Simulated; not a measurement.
# Dielectric response of CaF2 (110) films, part 4 of 7

How well do thin fluorite CaF2 (110) films screen a perpendicular field?

Plane-wave DFT, PBEsol, built-in PAW.

So far. Step 14 (Response with the atoms held, 15 atoms, units 5): The induced dipole is that of a conductor 5.66 Å thick. Step 15 (Relaxation, 18 atoms, units 6): The gap is 5.86 eV, with the valence edge 6.77 eV and the conduction edge 0.91 eV under the upper vacuum level.

### 16. The relaxed film, single point, 18 atoms, units 6

The next thickness, treated alike, so that differences show the interior and the faces cancel.

Contents of input.yaml:

```yaml
crystal:
  lattice:
    - [3.86080303, 0.0, 0.0]
    - [0.0, 5.46, 0.0]
    - [0.0, 0.0, 27.6520075632]
  atoms:
    - { symbol: Ca, position: [0.5, 0.5, 0.3342187632] }
    - { symbol: F, position: [0.0, 0.7357901502, 0.327706176] }
    - { symbol: F, position: [0.0, 0.2642098498, 0.327706176] }
    - { symbol: Ca, position: [0.0, 0.0, 0.3932492129] }
    - { symbol: F, position: [0.5, 0.2477688798, 0.3976057817] }
    - { symbol: F, position: [0.5, 0.7522311202, 0.3976057817] }
    - { symbol: Ca, position: [0.5, 0.5, 0.467339139] }
    - { symbol: F, position: [0.0, 0.749018632, 0.465009709] }
    - { symbol: F, position: [0.0, 0.250981368, 0.465009709] }
    - { symbol: Ca, position: [0.0, 0.0, 0.532660865] }
    - { symbol: F, position: [0.5, 0.2490186322, 0.5349902889] }
    - { symbol: F, position: [0.5, 0.7509813678, 0.5349902889] }
    - { symbol: Ca, position: [0.5, 0.5, 0.6067507901] }
    - { symbol: F, position: [0.0, 0.7477688847, 0.6023942173] }
    - { symbol: F, position: [0.0, 0.2522311153, 0.6023942173] }
    - { symbol: Ca, position: [0.0, 0.0, 0.6657812387] }
    - { symbol: F, position: [0.5, 0.2357901487, 0.6722938227] }
    - { symbol: F, position: [0.5, 0.7642098513, 0.6722938227] }
kpoints:
  mp_grid: { grid: [8, 6, 1] }
hamiltonian:
  xc: pbesol
scf:
  occupations: { method: fixed }
  convergence: { dr2_threshold: 1.0e-09 }
efield:
  axis: 3
  dipole_correction: true
  ramp_position: 0.97
  ramp_width: 0.06
output:
  eigenvalues: true
  write_potential: true
  write_density: true
  volumetric_format: npy
```

The run is started by

```
$ dft run input.yaml --threads 16 --pin off --max-ram 32768MiB --backend cpu --events-out ev --progress --plain --runs-dir out
```

Numbers of over 12 decimals in the logs are rounded to 6 here.

What it wrote:

```text
[...]
Crystal: 18 atoms, lattice volume = 582.904 Å³
Basis set: ecut = 420 eV, 11391 PW (Γ)
Bands: 90, of which v1, the nominal top of the filled ones, is band 72 counted from 1 (71 counted from 0)
Symmetry: 4 space group operations
k-points: 20 of 48
[...]
k-point 1: bands = [... 68 lower, -3.1240, -3.1056, -2.5276, -2.5268, 3.6330, 3.6735, 4.6126, 5.0442, ... 14 higher]
  k-point 2: bands = [... 68 lower, -3.1147, -3.1082, -2.8704, -2.8678, 4.0311, 4.0482, 5.0514, 5.3286, ... 14 higher]
  k-point 19: bands = [... 68 lower, -3.0560, -3.0560, -3.0202, -3.0202, 5.4510, 5.4511, 5.6195, 5.6198, ... 14 higher]
[key lines of the parts left out:]
SCF converged after 10 iterations
Free energy (F): -20403.612118 eV
Fermi energy:    -2.382248 eV
Dipole field:    D = 0.000001 V/Å  (p = 0.000002 e·Å, saw-weighted, corrected)
Work function:   Φ+ = 6.7717 eV   Φ− = 6.7717 eV
```

The job ended after 15 s (16 threads of Arm Neoverse V1, shared host; peak memory 4 GiB; 3.7 min of CPU time).

The gap is 5.86 eV, with the valence edge 6.77 eV and the conduction edge 0.91 eV under the upper vacuum level.

### 17. Atoms held, 18 atoms, units 6, field 0.05 V/Å

Edit input.yaml of step 16 so:

```diff
@@ -30,3 +30,3 @@
   occupations: { method: fixed }
-  convergence: { dr2_threshold: 1.0e-09 }
+  convergence: { dr2_threshold: 1.0e-10 }
 efield:
@@ -36,4 +36,4 @@
   ramp_width: 0.06
+  amplitude: 0.05
 output:
-  eigenvalues: true
   write_potential: true
```

What it wrote:

```text
[...]
Crystal: 18 atoms, lattice volume = 582.904 Å³
Basis set: ecut = 420 eV, 11391 PW (Γ)
Bands: 90, of which v1, the nominal top of the filled ones, is band 72 counted from 1 (71 counted from 0)
Symmetry: 4 space group operations
k-points: 20 of 48
[...]
k-point 0: bands = [... 68 lower, -3.0368, -2.9664, -2.4842, -2.2821, 3.3330, 3.6760, 4.3414, 4.8503, ... 14 higher]
  k-point 1: bands = [... 68 lower, -3.1292, -3.0292, -2.6283, -2.4262, 3.4764, 3.8227, 4.4945, 5.0266, ... 14 higher]
  k-point 2: bands = [... 68 lower, -3.1268, -3.0309, -2.9688, -2.7687, 3.8621, 4.2112, 4.9223, 5.2136, ... 14 higher]
  k-point 19: bands = [... 68 lower, -3.1055, -3.0877, -2.9958, -2.9288, 5.4023, 5.4562, 5.4856, 5.6340, ... 14 higher]
[key lines of the parts left out:]
SCF converged after 12 iterations
Free energy (F): -20403.613098 eV
Fermi energy:    -2.282114 eV
Dipole field:    D = 0.012176 V/Å  (p = 0.039222 e·Å, saw-weighted, corrected)
```

Elapsed: 16 s, on 16 threads; peak memory 3.9 GiB.

The dipole is 0.0392 e·Å, and the gap on the mesh 5.615 eV.

### 18. Atoms held, 18 atoms, units 6, field -0.05 V/Å

Edit input.yaml of step 17 so:

```diff
@@ -36,3 +36,3 @@
   ramp_width: 0.06
-  amplitude: 0.05
+  amplitude: -0.05
 output:
```

What it wrote:

```text
[...]
Crystal: 18 atoms, lattice volume = 582.904 Å³
Basis set: ecut = 420 eV, 11391 PW (Γ)
Bands: 90, of which v1, the nominal top of the filled ones, is band 72 counted from 1 (71 counted from 0)
Symmetry: 4 space group operations
k-points: 20 of 48
[...]
k-point 0: bands = [... 68 lower, -3.0368, -2.9664, -2.4842, -2.2821, 3.3332, 3.6761, 4.3430, 4.8505, ... 14 higher]
  k-point 1: bands = [... 68 lower, -3.1292, -3.0292, -2.6283, -2.4262, 3.4765, 3.8228, 4.4961, 5.0267, ... 14 higher]
  k-point 2: bands = [... 68 lower, -3.1268, -3.0309, -2.9688, -2.7687, 3.8622, 4.2112, 4.9239, 5.2136, ... 14 higher]
  k-point 19: bands = [... 68 lower, -3.1055, -3.0877, -2.9958, -2.9288, 5.4023, 5.4562, 5.4853, 5.6339, ... 14 higher]
[key lines of the parts left out:]
SCF converged after 12 iterations
Free energy (F): -20403.613098 eV
Fermi energy:    -2.282108 eV
Dipole field:    D = -0.012174 V/Å  (p = -0.039217 e·Å, saw-weighted, corrected)
```

Wall time 15 s (16 threads); peak memory 4 GiB; 3.9 min of CPU time.

The dipole is -0.0392 e·Å, and the gap on the mesh 5.615 eV.

### 19. Response with the atoms held, 18 atoms, units 6

This step: plane-wave DFT, PBEsol, built-in PAW; response to a field along the normal, atoms held.

Local field over the applied field, running mean. From the potentials at -0.05 and 0.05 V/Å; running mean over 1.93 Å, taken twice. Table of local field over applied field by z:

z (Å), local field over applied field and a bar from the least value:
```
      4.5      1.000 ##############################
      5.0      0.999 ##############################
      5.5      0.997 ##############################
      6.0      0.989 #############################
      6.5      0.969 ############################
      7.0      0.920 ##########################
      7.5      0.834 ######################
      8.0      0.716 ################
      8.5      0.592 #########
      9.0      0.492 ####
      9.5      0.431 #
     10.0      0.411 
     10.5      0.414 
     11.0      0.424 #
     11.5      0.434 #
     12.0      0.437 #
     12.5      0.435 #
     13.0      0.431 #
     13.5      0.428 #
     14.0      0.428 #
     14.5      0.430 #
     15.0      0.434 #
     15.5      0.437 #
     16.0      0.435 #
     16.5      0.427 #
     17.0      0.416 
     17.5      0.410 
     18.0      0.421 #
     18.5      0.469 ###
     19.0      0.558 ########
     19.5      0.678 ##############
     20.0      0.801 ####################
     20.5      0.898 #########################
     21.0      0.958 ############################
     21.5      0.985 #############################
     22.0      0.995 ##############################
     22.5      0.999 ##############################
     23.0      1.000 ##############################
```

The induced dipole is that of a conductor 6.73 Å thick.

### 20. Field on, atoms free, 18 atoms, units 6, field 0.05 V/Å

This step: plane-wave DFT, PBEsol, built-in PAW.

The same pair of relaxations in the field for this thickness.

Edit input.yaml of step 18 so:

```diff
@@ -36,3 +36,6 @@
   ramp_width: 0.06
-  amplitude: -0.05
+  amplitude: 0.05
+relax:
+  f_tol: 0.0006
+  max_steps: 70
 output:
```

What it wrote:

```text
[...]
Crystal: 18 atoms, lattice volume = 582.904 Å³
Basis set: ecut = 420 eV, 11391 PW (Γ), exchange–correlation on 54×80×384 points (8 copies of the dense FFT grid, shifted against one another)
Bands: 90, of which v1, the nominal top of the filled ones, is band 72 counted from 1 (71 counted from 0)
Symmetry: 4 space group operations
k-points: 20 of 48
[...]
- { symbol: Ca, position: [0.0, 0.0, 0.532751] }
    - { symbol: F, position: [0.5, 0.248994, 0.534952] }
    - { symbol: F, position: [0.5, 0.751006, 0.534952] }
    - { symbol: Ca, position: [0.5, 0.5, 0.606833] }
    - { symbol: F, position: [0.0, 0.747847, 0.602382] }
    - { symbol: F, position: [0.0, 0.252153, 0.602382] }
    - { symbol: Ca, position: [0.0, 0.0, 0.665889] }
    - { symbol: F, position: [0.5, 0.235750, 0.672217] }
    - { symbol: F, position: [0.5, 0.764250, 0.672217] }
[key lines of the parts left out:]
SCF converged after 5 iterations
Free energy (F): -20403.613178 eV
Fermi energy:    -2.359502 eV
Dipole field:    D = 0.019064 V/Å  (p = 0.061412 e·Å, saw-weighted, corrected)
```

Elapsed: 31 s, on 16 threads; peak memory 3.9 GiB.

Hardly anything moved in the relaxation; the energy changed by under 0.2 meV an atom.

The relaxation took 4 steps and lowered the energy by 5.6e-4 eV; the largest force on the free atoms ends at 5.3e-4 eV/Å.

The dipole is 0.0614 e·Å, and the gap on the mesh 5.779 eV.

### 21. Relaxing in the field, 18 atoms, units 6, field -0.05 V/Å

The opposite sign, again from the field-free geometry; the difference of the two cancels what relaxes without a field.

Edit input.yaml of step 20 so:

```diff
@@ -36,3 +36,3 @@
   ramp_width: 0.06
-  amplitude: 0.05
+  amplitude: -0.05
 relax:
```

What it wrote:

```text
[...]
Crystal: 18 atoms, lattice volume = 582.904 Å³
Basis set: ecut = 420 eV, 11391 PW (Γ), exchange–correlation on 54×80×384 points (8 copies of the dense FFT grid, shifted against one another)
Bands: 90, of which v1, the nominal top of the filled ones, is band 72 counted from 1 (71 counted from 0)
Symmetry: 4 space group operations
k-points: 20 of 48
[...]
- { symbol: Ca, position: [0.0, 0, 0.532575] }
    - { symbol: F, position: [0.5, 0.249044, 0.535030] }
    - { symbol: F, position: [0.5, 0.750956, 0.535030] }
    - { symbol: Ca, position: [0.5, 0.5, 0.606679] }
    - { symbol: F, position: [0.0, 0.747707, 0.602411] }
    - { symbol: F, position: [0.0, 0.252293, 0.602411] }
    - { symbol: Ca, position: [0.0, 0, 0.665684] }
    - { symbol: F, position: [0.5, 0.235816, 0.672377] }
    - { symbol: F, position: [0.5, 0.764184, 0.672377] }
[key lines of the parts left out:]
SCF converged after 5 iterations
Free energy (F): -20403.613178 eV
Fermi energy:    -2.359502 eV
Dipole field:    D = -0.019064 V/Å  (p = -0.061412 e·Å, saw-weighted, corrected)
```

Run time: 31 s. Hardware: 16 threads; peak memory 3.9 GiB.

Hardly anything moved in the relaxation; the energy changed by under 0.2 meV an atom.

The relaxation took 4 steps and lowered the energy by 5.6e-4 eV; the largest force on the free atoms ends at 5.3e-4 eV/Å.

The dipole is -0.0614 e·Å, and the gap on the mesh 5.779 eV.

### 22. Response with the atoms relaxed, 18 atoms, units 6

This step: plane-wave DFT, PBEsol, built-in PAW; response to a field along the normal, atoms relaxed.

Local field over the applied field, running mean. From the potentials at -0.05 and 0.05 V/Å; running mean over 1.93 Å, taken twice. Local field over applied field against z:

```
z (Å)  local field over applied field
  4.5                           1.000
  5.0                           0.999
  5.5                           0.997
  6.0                           0.989
  6.5                           0.959
  7.0                           0.873
  7.5                           0.761
  8.0                           0.565
  8.5                           0.360
  9.0                           0.199
  9.5                          0.0205
 10.0                         0.00164
 10.5                          0.0276
 11.0                          0.0879
 11.5                           0.192
 12.0                           0.194
 12.5                           0.175
 13.0                           0.120
 13.5                          0.0767
 14.0                          0.0754
 14.5                           0.102
 15.0                           0.162
 15.5                           0.188
 16.0                           0.206
 16.5                           0.122
 17.0                          0.0343
 17.5                          0.0166
 18.0                         -0.0105
 18.5                           0.140
 19.0                           0.318
 19.5                           0.493
 20.0                           0.713
 20.5                           0.844
 21.0                           0.935
 21.5                           0.984
 22.0                           0.995
 22.5                           0.999
 23.0                           1.000
```

The induced dipole is that of a conductor 10.54 Å thick.

### 23. Relaxation, 21 atoms, units 7

This step: plane-wave DFT, PBEsol, built-in PAW.

System of this step: CaF2 (110), 7 units. The cell holds 21 atoms: 7 Ca and 14 F. Cell: a = 3.861 Å, b = 5.460 Å, c = 29.582 Å, α = 90.0°, β = 90.0°, γ = 90.0°. It derives from CaF2 (fluorite CaF2). Vacuum lies along c.

The next thickness, treated alike, so that differences show the interior and the faces cancel.

Contents of input.yaml:

```yaml
crystal:
  lattice:
    - [3.86080303, 0.0, 0.0]
    - [0.0, 5.46, 0.0]
    - [0.0, 0.0, 29.5824090758]
  atoms:
    - { symbol: Ca, position: [0.5, 0.5, 0.3042348572] }
    - { symbol: F, position: [0.0, 0.75, 0.3042348572] }
    - { symbol: F, position: [0.0, 0.25, 0.3042348572] }
    - { symbol: Ca, position: [0.0, 0.0, 0.3694899048] }
    - { symbol: F, position: [0.5, 0.25, 0.3694899048] }
    - { symbol: F, position: [0.5, 0.75, 0.3694899048] }
    - { symbol: Ca, position: [0.5, 0.5, 0.4347449524] }
    - { symbol: F, position: [0.0, 0.75, 0.4347449524] }
    - { symbol: F, position: [0.0, 0.25, 0.4347449524] }
    - { symbol: Ca, position: [0.0, 0.0, 0.5] }
    - { symbol: F, position: [0.5, 0.25, 0.5] }
    - { symbol: F, position: [0.5, 0.75, 0.5] }
    - { symbol: Ca, position: [0.5, 0.5, 0.5652550476] }
    - { symbol: F, position: [0.0, 0.75, 0.5652550476] }
    - { symbol: F, position: [0.0, 0.25, 0.5652550476] }
    - { symbol: Ca, position: [0.0, 0.0, 0.6305100952] }
    - { symbol: F, position: [0.5, 0.25, 0.6305100952] }
    - { symbol: F, position: [0.5, 0.75, 0.6305100952] }
    - { symbol: Ca, position: [0.5, 0.5, 0.6957651428] }
    - { symbol: F, position: [0.0, 0.75, 0.6957651428] }
    - { symbol: F, position: [0.0, 0.25, 0.6957651428] }
kpoints:
  mp_grid: { grid: [8, 6, 1] }
hamiltonian:
  xc: pbesol
scf:
  occupations: { method: fixed }
  convergence: { dr2_threshold: 1.0e-09 }
efield:
  axis: 3
  dipole_correction: true
  ramp_position: 0.97
  ramp_width: 0.06
relax:
  f_tol: 0.003
  max_steps: 100
output:
  write_potential: true
  write_density: true
  volumetric_format: npy
```

What it wrote:

```text
[...]
Crystal: 21 atoms, lattice volume = 623.597 Å³
Basis set: ecut = 420 eV, 12237 PW (Γ), exchange–correlation on 54×80×400 points (8 copies of the dense FFT grid, shifted against one another)
Bands: 105, of which v1, the nominal top of the filled ones, is band 84 counted from 1 (83 counted from 0)
Symmetry: 4 space group operations
k-points: 20 of 48
[...]
- { symbol: F, position: [0, 0.749291, 0.564665] }
    - { symbol: F, position: [0, 0.250709, 0.564665] }
    - { symbol: Ca, position: [0, -1.210342561295522e-19, 0.631667] }
    - { symbol: F, position: [0.5, 0.247825, 0.628020] }
    - { symbol: F, position: [0.5, 0.752175, 0.628020] }
    - { symbol: Ca, position: [0.5, 0.5, 0.687331] }
    - { symbol: F, position: [0, 0.735832, 0.693194] }
    - { symbol: F, position: [0, 0.264168, 0.693194] }
[key lines of the parts left out:]
SCF converged after 8 iterations
Free energy (F): -23804.486005 eV
Fermi energy:    -1.962555 eV
Dipole field:    D = 0.000000 V/Å  (p = 0.000000 e·Å, saw-weighted, corrected)
Work function:   Φ+ = 6.7429 eV   Φ− = 6.7429 eV
```

The job ended after 62 s (16 threads; peak memory 4.8 GiB; 16 min of CPU time).

Relaxation path:

| step | energy less that of the first step (eV) | largest force component (eV/Å) |
| --- | --- | --- |
| 1 | 0.0000 | 1.4270 |
| 2 | -0.3452 | 0.3004 |
| 3 | -0.4005 | 0.1280 |
| 4 | -0.4075 | 0.0605 |
| 5 | -0.4034 | 0.1463 |
| 6 | -0.4083 | 0.0011 |

Relaxation step 5 was tried and not accepted.

Forces are held to the 4 operations that the run works with; a distortion that breaks them can't arise in this run.

The atoms that moved most (Å):

```csv
atom,dx,dy,dz,length
Ca1,0.000,0.000,0.250,0.250
Ca19,0.000,0.000,-0.250,0.250
F20,0.000,-0.077,-0.076,0.108
F21,0.000,0.077,-0.076,0.108
F2,0.000,-0.077,0.076,0.108
F3,0.000,0.077,0.076,0.108
F18,0.000,0.012,-0.074,0.075
F17,0.000,-0.012,-0.074,0.075
```

Final coordinates:

```cif
data_structure
_symmetry_space_group_name_H-M 'P 1'
_symmetry_Int_Tables_number 1
_cell_length_a 3.8608
_cell_length_b 5.4600
_cell_length_c 29.5824
_cell_angle_alpha 90.000
_cell_angle_beta 90.000
_cell_angle_gamma 90.000
_cell_volume 623.60
loop_
_atom_site_label
_atom_site_type_symbol
_atom_site_fract_x
_atom_site_fract_y
_atom_site_fract_z
_atom_site_occupancy
Ca1 Ca 0.50000 0.50000 0.31267 1
F2 F 0.00000 0.73583 0.30681 1
F3 F 0.00000 0.26417 0.30681 1
Ca4 Ca 0.00000 0.00000 0.36833 1
F5 F 0.50000 0.24783 0.37198 1
F6 F 0.50000 0.75217 0.37198 1
Ca7 Ca 0.50000 0.50000 0.43654 1
F8 F 0.00000 0.74929 0.43534 1
F9 F 0.00000 0.25071 0.43534 1
Ca10 Ca 0.00000 0.00000 0.50000 1
F11 F 0.50000 0.24893 0.50000 1
F12 F 0.50000 0.75107 0.50000 1
Ca13 Ca 0.50000 0.50000 0.56346 1
F14 F 0.00000 0.74929 0.56466 1
F15 F 0.00000 0.25071 0.56466 1
Ca16 Ca 0.00000 0.00000 0.63167 1
F17 F 0.50000 0.24783 0.62802 1
F18 F 0.50000 0.75217 0.62802 1
Ca19 Ca 0.50000 0.50000 0.68733 1
F20 F 0.00000 0.73583 0.69319 1
F21 F 0.00000 0.26417 0.69319 1
```

The relaxation took 6 steps and lowered the energy by 0.41 eV; the largest force on the free atoms ends at 0.0011 eV/Å.

The gap is 5.85 eV, with the valence edge 6.74 eV and the conduction edge 0.89 eV under the upper vacuum level.

### 24. Single point on the relaxed film, 21 atoms, units 7

The next thickness, treated alike, so that differences show the interior and the faces cancel.

Contents of input.yaml:

```yaml
crystal:
  lattice:
    - [3.86080303, 0.0, 0.0]
    - [0.0, 5.46, 0.0]
    - [0.0, 0.0, 29.5824090758]
  atoms:
    - { symbol: Ca, position: [0.5, 0.5, 0.3126693007] }
    - { symbol: F, position: [0.0, 0.735832279, 0.3068063849] }
    - { symbol: F, position: [0.0, 0.264167721, 0.3068063849] }
    - { symbol: Ca, position: [0.0, 0.0, 0.3683334398] }
    - { symbol: F, position: [0.5, 0.247825144, 0.3719796096] }
    - { symbol: F, position: [0.5, 0.752174856, 0.3719796096] }
    - { symbol: Ca, position: [0.5, 0.5, 0.4365440456] }
    - { symbol: F, position: [0.0, 0.7492910732, 0.4353351395] }
    - { symbol: F, position: [0.0, 0.2507089268, 0.4353351395] }
    - { symbol: Ca, position: [0.0, 0.0, 0.5000000003] }
    - { symbol: F, position: [0.5, 0.2489251752, 0.5000000001] }
    - { symbol: F, position: [0.5, 0.7510748248, 0.5000000001] }
    - { symbol: Ca, position: [0.5, 0.5, 0.5634559548] }
    - { symbol: F, position: [0.0, 0.7492910727, 0.5646648601] }
    - { symbol: F, position: [0.0, 0.2507089273, 0.5646648601] }
    - { symbol: Ca, position: [0.0, 0.0, 0.6316665607] }
    - { symbol: F, position: [0.5, 0.2478251442, 0.6280203903] }
    - { symbol: F, position: [0.5, 0.7521748558, 0.6280203903] }
    - { symbol: Ca, position: [0.5, 0.5, 0.6873306993] }
    - { symbol: F, position: [0.0, 0.7358322791, 0.6931936149] }
    - { symbol: F, position: [0.0, 0.2641677209, 0.6931936149] }
kpoints:
  mp_grid: { grid: [8, 6, 1] }
hamiltonian:
  xc: pbesol
scf:
  occupations: { method: fixed }
  convergence: { dr2_threshold: 1.0e-09 }
efield:
  axis: 3
  dipole_correction: true
  ramp_position: 0.97
  ramp_width: 0.06
output:
  eigenvalues: true
  write_potential: true
  write_density: true
  volumetric_format: npy
```

What it wrote:

```text
[...]
Crystal: 21 atoms, lattice volume = 623.597 Å³
Basis set: ecut = 420 eV, 12237 PW (Γ)
Bands: 105, of which v1, the nominal top of the filled ones, is band 84 counted from 1 (83 counted from 0)
Symmetry: 4 space group operations
k-points: 20 of 48
[...]
k-point 1: bands = [... 80 lower, -2.6945, -2.6715, -2.1079, -2.1069, 4.0352, 4.0587, 4.9820, 5.3307, ... 17 higher]
  k-point 2: bands = [... 80 lower, -2.7207, -2.6646, -2.4509, -2.4487, 4.4270, 4.4373, 5.4198, 5.7334, ... 17 higher]
  k-point 19: bands = [... 80 lower, -2.7091, -2.6104, -2.5987, -2.5958, 5.8092, 5.9133, 5.9281, 6.0145, ... 17 higher]
[key lines of the parts left out:]
SCF converged after 10 iterations
Free energy (F): -23804.486751 eV
Fermi energy:    -1.962570 eV
Dipole field:    D = 0.000000 V/Å  (p = 0.000000 e·Å, saw-weighted, corrected)
Work function:   Φ+ = 6.7429 eV   Φ− = 6.7429 eV
```

Elapsed: 18 s, on 16 threads; peak memory 4.8 GiB.

The gap is 5.85 eV, with the valence edge 6.74 eV and the conduction edge 0.89 eV under the upper vacuum level.

(Part 4 of 7 ends here.)

[Logs are printed without paths, hosts, clocks, repeated set-up lines and the standing remarks that a program may print on its own settings, such as how far it seeks lower states.]

[Hosts, paths, dates, database ids (printed as entryN), source tags and the programs' standing remarks are cut or masked in the printed files.]

[Maps of the electrostatic potential energy from the program leave out the sawtooth potential of an applied field or a dipole correction, so their vacuum need not be flat; planar profiles and work functions include it.]
